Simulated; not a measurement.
**Quasiparticle gap of BaTiO3 (Barioperovskite)**

How far does one-shot GW move the LDA gap of BaTiO3 (Barioperovskite)?

Program: an electronic-structure code. Level of theory: LDA, then G0W0 on it, plane waves, PAW. Results are calculated unless marked as measured.

### Step 1. Set-up

It takes space group Amm2 (No. 38, orthorhombic). The conventional cell has a = 3.986 Å, b = 5.674 Å, c = 5.690 Å, α = 90.00°, β = 90.00°, γ = 90.00°. Ba has 12 O at 2.77 to 2.92 Å nearest. Nearest to Ti lie 6 O at 1.93 to 2.09 Å. Nearest to O lie 2 Ti at 2.00 Å and 4 Ba at 2.77 to 2.92 Å. O has 2 Ti at 1.93 to 2.09 Å and 4 Ba at 2.81 to 2.84 Å nearest. Farther neighbours and most contacts between anions are not listed.

The cell and positions come from the Crystallography Open Database and are kept as given unless a step says otherwise. Spin-orbit coupling is left out unless a step names it. The default PAW set here is soft_1. Its files were made with PBE; for other functionals the partial waves and projectors stay those of PBE.

### Step 2. The LDA band structure

Levels along a band path and on the mesh show where this functional puts the band edges.

This step: DFT, LDA, plane waves, PAW.

Input file input.yaml:

```yaml
crystal:
  lattice:
    - [3.9855, 0.0, 0.0]
    - [0.0, 2.8369, 2.84515]
    - [0.0, -2.8369, 2.84515]
  atoms:
    - { symbol: Ba, position: [0.0, 0.0, 0.0] }
    - { symbol: Ti, position: [0.5, 0.5124, 0.5124] }
    - { symbol: O, position: [0.0, 0.4874, 0.4874] }
    - { symbol: O, position: [0.5, 0.50524, 0.99184] }
    - { symbol: O, position: [0.5, 0.99184, 0.50524] }
kpoints:
  mp_grid: { grid: [6, 6, 6] }
  band_path:
    path:
      - [[0.0, 0.0, 0.0], [0.0, 0.5, 0.5], [0.0, 0.50144773, 0.49855227]]
      - [[0.0, 0.49855227, -0.49855227], [0.0, 0.0, 0.0], [0.5, 0.0, 0.0], [0.5, 0.49855227, -0.49855227]]
      - [[0.5, 0.50144773, 0.49855227], [0.5, 0.5, 0.5], [0.0, 0.5, 0.5]]
      - [[0.0, 0.0, 0.0], [0.0, 0.5, 0.0], [0.5, 0.5, 0.0], [0.5, 0.0, 0.0], [0.5, 0.5, 0.5]]
    npoints: 10
hamiltonian:
  xc: lda
  pseudopotentials: { kind: paw, paw: { folder: "./paw" } }
scf:
  occupations: { method: fermi_dirac, width: 0.02 }
  n_extra_bands: 5
output:
  eigenvalues: true
  write_density: true
  write_potential: true
  elf: true
  volumetric_format: npy
```

Started as:

```console
dft run input.yaml --threads 3 --pin off --max-ram 92160MiB --backend cuda --events-out ev --progress --plain --runs-dir out --devices 1 --max-vram 13GiB
```

Numbers of over 12 decimals in the logs are rounded to 6 here.

What it wrote:

```text
Warning: <dir> the record states the generating functional pbe (its physics header spells it `PBE`), which answers neither for hamiltonian.xc's functional nor for the lda family's — results may be inconsistent (PPs are generated against a specific XC)
Warning: <dir> the record states the generating functional pbe (its physics header spells it `PBE`), which answers neither for hamiltonian.xc's functional nor for the lda family's — results may be inconsistent (PPs are generated against a specific XC)
Warning: <dir> the record states the generating functional pbe (its physics header spells it `PBE`), which answers neither for hamiltonian.xc's functional nor for the lda family's — results may be inconsistent (PPs are generated against a specific XC)
scf.n_extra_bands = 5 over 20 filled bands (N_el = 40.0): the run solves 25 bands
GPUs: using 1 of 1 available (devices: 1).
Engine: dft, x86_64-unknown-linux-gnu
Pseudopotentials: kind: paw
Pseudopotential: Ba, paw, valence charge 10, recommended cutoff 420 eV (normal), <dir>
Pseudopotential: Ti, paw, valence charge 12, recommended cutoff 420 eV (normal), <dir>
Pseudopotential: O, paw, valence charge 6, recommended cutoff 420 eV (normal), <dir>
Functional definition: SPW92
  exchange = slater_x
  correlation = pw_c
device memory: the entry about to start is reckoned to put 1.8 GiB on a device that reports 73.4 GiB free (of which the cap on the GPU budget leaves the run 13.0 GiB)
GPU FFT provider: cuFFT
GPU libraries: cuBLAS 13.8.2, cuFFT 12.4.0, cuSOLVER 12.3.4
Crystal: 5 atoms, lattice volume = 64.337 Å³
Basis set: ecut = 420 eV, 1249 PW (Γ)
Bands: 25, of which v1, the nominal top of the filled ones, is band 20 counted from 1 (19 counted from 0)
Symmetry: 4 space group operations
Space group: Amm2 (ITA 38), of the structure as read, at distance tolerance 4.0e-5 Å
k-points: 52 of 216 (time reversal used)
Non-local potential: Ba, projectors of the file, l = 0: 3, l = 1: 2, l = 2: 2, l = 3: 2
Non-local potential: Ti, projectors of the file, l = 0: 3, l = 1: 2, l = 2: 3, l = 3: 1
Non-local potential: O, projectors of the file, l = 0: 2, l = 1: 2, l = 2: 1
PAW form: soft (Blöchl's): semilocal exchange-correlation on the pseudo side does not see the compensation charge
PAW frozen core: Ba, regenerated for the run's functional, and the local potential with it (the file was generated under x = pbe(κ = 0.804, μ = 0.219515), c = pbe(β = 0.066725))
PAW frozen core: Ti, regenerated for the run's functional, and the local potential with it (the file was generated under x = pbe(κ = 0.804, μ = 0.219515), c = pbe(β = 0.066725))
PAW frozen core: O, regenerated for the run's functional, and the local potential with it (the file was generated under x = pbe(κ = 0.804, μ = 0.219515), c = pbe(β = 0.066725))
PAW one-centre angular grid: Ba, 194 points (default); XC on 64 Gauss nodes
PAW one-centre angular grid: Ti, 590 points (default); XC on 64 Gauss nodes
PAW one-centre angular grid: O, 110 points (default); XC on 64 Gauss nodes
Initial density: superposition of atomic densities (chi_scale 0.1, normalization cell, long waves kept (reshape's long-wave potential 0.00 eV rms))
Initial wavefunctions: pseudopotential atomic-orbital guess
GPU buffer pool allocated for 19683 grid points (all kernels)
GPU transforms: local potential and band sums: pruned to the plane-wave sphere, on 27×27×27
Functional: x = slater, c = lda
SCF iter   1: F=—  HF=-9905.095976 eV  |F-HF|=—  |Δ(HF+E_count)|=         —  Δρ=5.70e-2  dr2=2.16e0  ethr=3.10e-3  ⟨swp⟩=8.8  Hψ=6813  notcnv=0
preconditioner: auto → Resta (q_TF=auto, 2.521 Å⁻¹)  ε∞=5.9  [insulator: Δε(μ)=2.146 eV  Ē_g=11.409 eV  σ=0.020 eV  W_gap=1.00  n_scr=18 (ndim 8)  ℏωp=25.4 eV  f_vac=0.000  D(μ)=0.00/eV (n_scr^D=0)  ε∞_Penn≈5.9]
SCF iter   2: F=—  HF=-9904.675393 eV  |F-HF|=—  |Δ(HF+E_count)|=   4.21e-1  Δρ=2.54e-2  dr2=6.39e-1  ethr=3.10e-3  ⟨swp⟩=2.2  Hψ=2389  notcnv=0  defer=52
SCF iter   3: F=—  HF=-9904.556821 eV  |F-HF|=—  |Δ(HF+E_count)|=   1.19e-1  Δρ=7.94e-3  dr2=6.93e-2  ethr=1.60e-3  ⟨swp⟩=2.2  Hψ=2110  notcnv=0  defer=52
SCF iter   4: F=—  HF=-9904.536542 eV  |F-HF|=—  |Δ(HF+E_count)|=   2.03e-2  Δρ=1.80e-3  dr2=1.75e-3  ethr=1.73e-4  ⟨swp⟩=2.1  Hψ=2511  notcnv=0  defer=52
SCF iter   5: F=—  HF=-9904.536518 eV  |F-HF|=—  |Δ(HF+E_count)|=   2.44e-5  Δρ=3.26e-4  dr2=6.79e-5  ethr=4.36e-6  ⟨swp⟩=2.6  Hψ=2463  notcnv=0  defer=52
SCF iter   6: F=—  HF=-9904.536710 eV  |F-HF|=—  |Δ(HF+E_count)|=   1.92e-4  Δρ=6.09e-5  dr2=2.32e-6  ethr=1.70e-7  ⟨swp⟩=2.1  Hψ=1869  notcnv=0  defer=52
SCF iter   7: F=-9904.536710 eV  HF=-9904.536710 eV  |F-HF|=3.60e-8  |Δ(HF+E_count)|=   2.57e-7  Δρ=1.16e-5  dr2=6.72e-8  ethr=2.50e-10  ⟨swp⟩=7.8  Hψ=5280  notcnv=0
SCF 1 converged in 7 iterations: F = -9904.536710 eV  dr2 = 6.72e-8
  greatest PAW one-centre occupation: 0.998 electrons in one spin orbital (limit 2), on the Ti atom at site 1 (counted from 0), in its partial waves of l = 0
device memory: the entry about to start is reckoned to put 2.2 GiB on a device that reports 77.0 GiB free (of which the cap on the GPU budget leaves the run 13.0 GiB)
NSCF: frozen V_eff on 114 k-points, pencils in batches of 32, up to order 112
SCF converged after 7 iterations
Free energy (F): -9904.536710 eV
Harris-Foulkes:  -9904.536710 eV  (|F-HF|=3.60e-8)
Internal energy: -9904.536710 eV  (E = F + TS)
E sigma→0 (E₀):  -9904.536710 eV
Fermi energy:    10.770295 eV
--- Per-component energies (eV) ---
  E_band       = -153.116848
  E_kinetic    = 940.984610
  E_local      = -2186.953609  (includes V_loc(G=0)·N_el)
  E_nonlocal   = 320.224531
  E_hartree    = 834.116640
  E_xc         = -525.730665
  E_vxc        = -548.850929  (∫ρ·V_xc dr)
  E_paw        = -6472.822772  (= ΣΔE_a)
  E_vpaw       = -346.763383  (= ΣTr[D̂ρ^β])
  E_aug_tail   = 0.002247  (compensation charges beyond the density's cutoff)
  E_ewald      = -2815.256928
  E_core_change = 0.899235  (= ΣΔE_core)
  E_smearing   = -0.000000  (= −TS)
  E_closure    = -0.000000  (closes the sum)
  Σ components = -9904.536710   (vs F -9904.536710, Δ=0.00e0)
--- Band table (eV; the first three rows and the last of 52) ---
  k-point 0: bands = [... 16 lower, 8.7177, 9.5266, 9.6368, 9.6826, 11.6709, 11.7342, 11.8982, 13.9526, ... 1 higher]
  k-point 1: bands = [... 16 lower, 8.5599, 9.0641, 9.3879, 9.5117, 11.7922, 12.1990, 12.2725, 13.9871, ... 1 higher]
  k-point 2: bands = [... 16 lower, 8.2074, 8.3040, 9.1579, 9.2498, 11.8655, 13.0100, 13.0526, 13.9866, ... 1 higher]
  k-point 51: bands = [... 16 lower, 7.5047, 9.7928, 9.8316, 9.8414, 14.0257, 14.0672, 14.0786, 16.5051, ... 1 higher]
```

Elapsed: 21 s, on 1 × NVIDIA H100 80GB HBM3 (shared by 6 runs) with 3 threads of AMD EPYC 7R13 (Zen 3), shared host; peak memory 0.92 GiB.

Reading the cycles: dr2 is the Hartree energy of the density residual (eV), the measure of convergence; HF is the Harris–Foulkes estimate of the energy, which meets the free energy F at convergence.

Numbers from this step:

- filled bands: 20
- gap: 1.830 eV
- valence top at: A_0
- conduction bottom at: Γ
- least direct gap: 1.988 eV

Over mesh and path the gap is 1.830 eV, from k = (0.500, 0.499, -0.499) to k = Γ. The least direct gap found is 1.988 eV, at k = Γ. The program's warnings for this run: pseudo functional mismatch.

The electronic bands at the labelled points (eV, zero at the top of the highest nominally filled band):

| point | band 17 | band 18 | band 19 | band 20 | band 21 | band 22 | band 23 | band 24 |
| --- | --- | --- | --- | --- | --- | --- | --- | --- |
| Γ | -1.12 | -0.31 | -0.20 | -0.16 | 1.83 | 1.89 | 2.06 | 4.11 |
| halfway | -1.49 | -1.01 | -0.99 | -0.47 | 2.84 | 2.86 | 3.11 | 4.70 |
| Y | -1.64 | -0.87 | -0.83 | -0.10 | 3.56 | 3.62 | 3.97 | 4.98 |
| halfway | -1.64 | -0.87 | -0.83 | -0.10 | 3.56 | 3.62 | 3.97 | 4.98 |
| C0 | -1.64 | -0.87 | -0.83 | -0.10 | 3.56 | 3.62 | 3.97 | 4.98 |
| jump to Σ0 | -1.64 | -0.87 | -0.83 | -0.10 | 3.56 | 3.62 | 3.97 | 4.98 |
| halfway | -1.44 | -1.05 | -0.96 | -0.49 | 2.71 | 2.97 | 3.10 | 4.70 |
| Γ | -1.12 | -0.31 | -0.20 | -0.16 | 1.83 | 1.89 | 2.06 | 4.11 |
| halfway | -1.56 | -1.20 | -0.49 | -0.49 | 1.93 | 2.75 | 2.80 | 4.11 |
| Z | -1.82 | -1.73 | -0.79 | -0.74 | 2.01 | 3.52 | 3.60 | 4.09 |
| halfway | -2.17 | -0.92 | -0.59 | -0.52 | 3.32 | 3.74 | 3.82 | 5.94 |
| A0 | -2.34 | -0.05 | -0.01 | 0.00 | 4.18 | 4.23 | 4.24 | 6.66 |
| jump to E0 | -2.34 | -0.05 | -0.01 | 0.00 | 4.18 | 4.23 | 4.24 | 6.66 |
| halfway | -2.34 | -0.05 | -0.01 | 0.00 | 4.18 | 4.23 | 4.24 | 6.66 |
| T | -2.34 | -0.05 | -0.01 | 0.00 | 4.18 | 4.23 | 4.24 | 6.66 |
| halfway | -2.37 | -0.52 | -0.50 | -0.07 | 3.84 | 3.87 | 4.10 | 6.27 |
| Y | -1.64 | -0.87 | -0.83 | -0.10 | 3.56 | 3.62 | 3.97 | 4.98 |
| jump to Γ | -1.12 | -0.31 | -0.20 | -0.16 | 1.83 | 1.89 | 2.06 | 4.11 |
| halfway | -1.45 | -1.22 | -0.57 | -0.47 | 1.99 | 2.78 | 2.83 | 4.15 |
| S | -1.85 | -1.68 | -0.78 | -0.70 | 2.06 | 3.55 | 3.57 | 4.14 |
| halfway | -1.35 | -1.34 | -1.01 | -0.48 | 2.82 | 3.56 | 3.66 | 4.74 |
| R | -1.70 | -0.85 | -0.84 | -0.05 | 3.58 | 3.59 | 3.98 | 4.84 |
| halfway | -1.38 | -1.36 | -1.06 | -0.48 | 2.83 | 3.57 | 3.69 | 4.70 |
| Z | -1.82 | -1.73 | -0.79 | -0.74 | 2.01 | 3.52 | 3.60 | 4.09 |
| halfway | -2.17 | -0.92 | -0.56 | -0.52 | 3.34 | 3.77 | 3.79 | 5.94 |
| T | -2.34 | -0.05 | -0.01 | 0.00 | 4.18 | 4.23 | 4.24 | 6.66 |

Electrostatic potential energy in the ac plane of the conventional cell at fractional y = 0.000, with atoms of Ba and Ti and O within 0.2 Å of it. With pseudopotentials it is smooth inside the atoms' cores, unlike the true potential.

Ten even steps from '0' (-47 eV) to '9' (14 eV), each cell a mean:
```
00258999997410
01478999998531
45689999999764
78899999999987
99999999999999
99999888899999
99998654578999
67986422347986
24785222236853
03685222236842
34786422357853
67998654579986
99999888899999
99999999999999
88999999999998
66789999999876
23579999998642
00268999997410
00158999997300
```
Columns run along a (4.0 Å; values clipped at the 3rd and 97th percentile), rows up along c (5.7 Å), edges of the conventional cell, whose origin can differ from the input's. Atoms in or near the plane, at fractional coordinates: Ba at (0.00, 0.00), Ti at (0.50, 0.51), O at (0.00, 0.49).

Valence density in the ac plane of the conventional cell at fractional y = 0.000, with atoms of Ba and Ti and O within 0.2 Å of it. It is the smooth field of the valence electrons, not physical close to the nuclei.

Ten steps, logarithmic in the rise over the least value, from '0' (0 e/Å³) to '9' (11 e/Å³), each cell a mean:
```
44542100013554
55542100013455
54421000012345
33211111111223
11100111110111
11111122211111
33212355531223
65434688753346
87545899974468
98645899974578
87534688753468
65422355432345
33211122211123
21100111100111
22110001000122
44321000001234
55431000012455
45542100013555
34543100013554
```
Columns run along a (4.0 Å), rows up along c (5.7 Å), edges of the conventional cell, whose origin can differ from the input's. Atoms in or near the plane, at fractional coordinates: Ba at (0.00, 0.00), Ti at (0.50, 0.51), O at (0.00, 0.49).

(Part 1 of 2 ends here.)

[Paths, hosts, dates, memory and timing lines, banners, echoed tables and standing remarks are left out of the program output.]

[Logs are printed without paths, hosts, clocks, repeated set-up lines and the standing remarks that a program may print on its own settings, such as how far it seeks lower states.]

[Runs of the session that timed out or met a known fault of the program may be left out.]

[Cells called generated may have been cut or substituted from an entry of the Crystallography Open Database or the Materials Project.]

[Hosts, paths, dates, database ids (printed as entryN), source tags and the programs' standing remarks are cut or masked in the printed files.]

[Where an RPA ε∞ is given, it is that of the G0W0 mesh and is not shown converged in it. Names of k-points follow the symmetry that the program found, which can be lower than the space group named. Band edges on a path are those of the sampled points; other points can move an edge, and change direct to indirect where valleys lie close.]

[Hybrid gaps are those of their k-mesh and are not shown converged in it.]
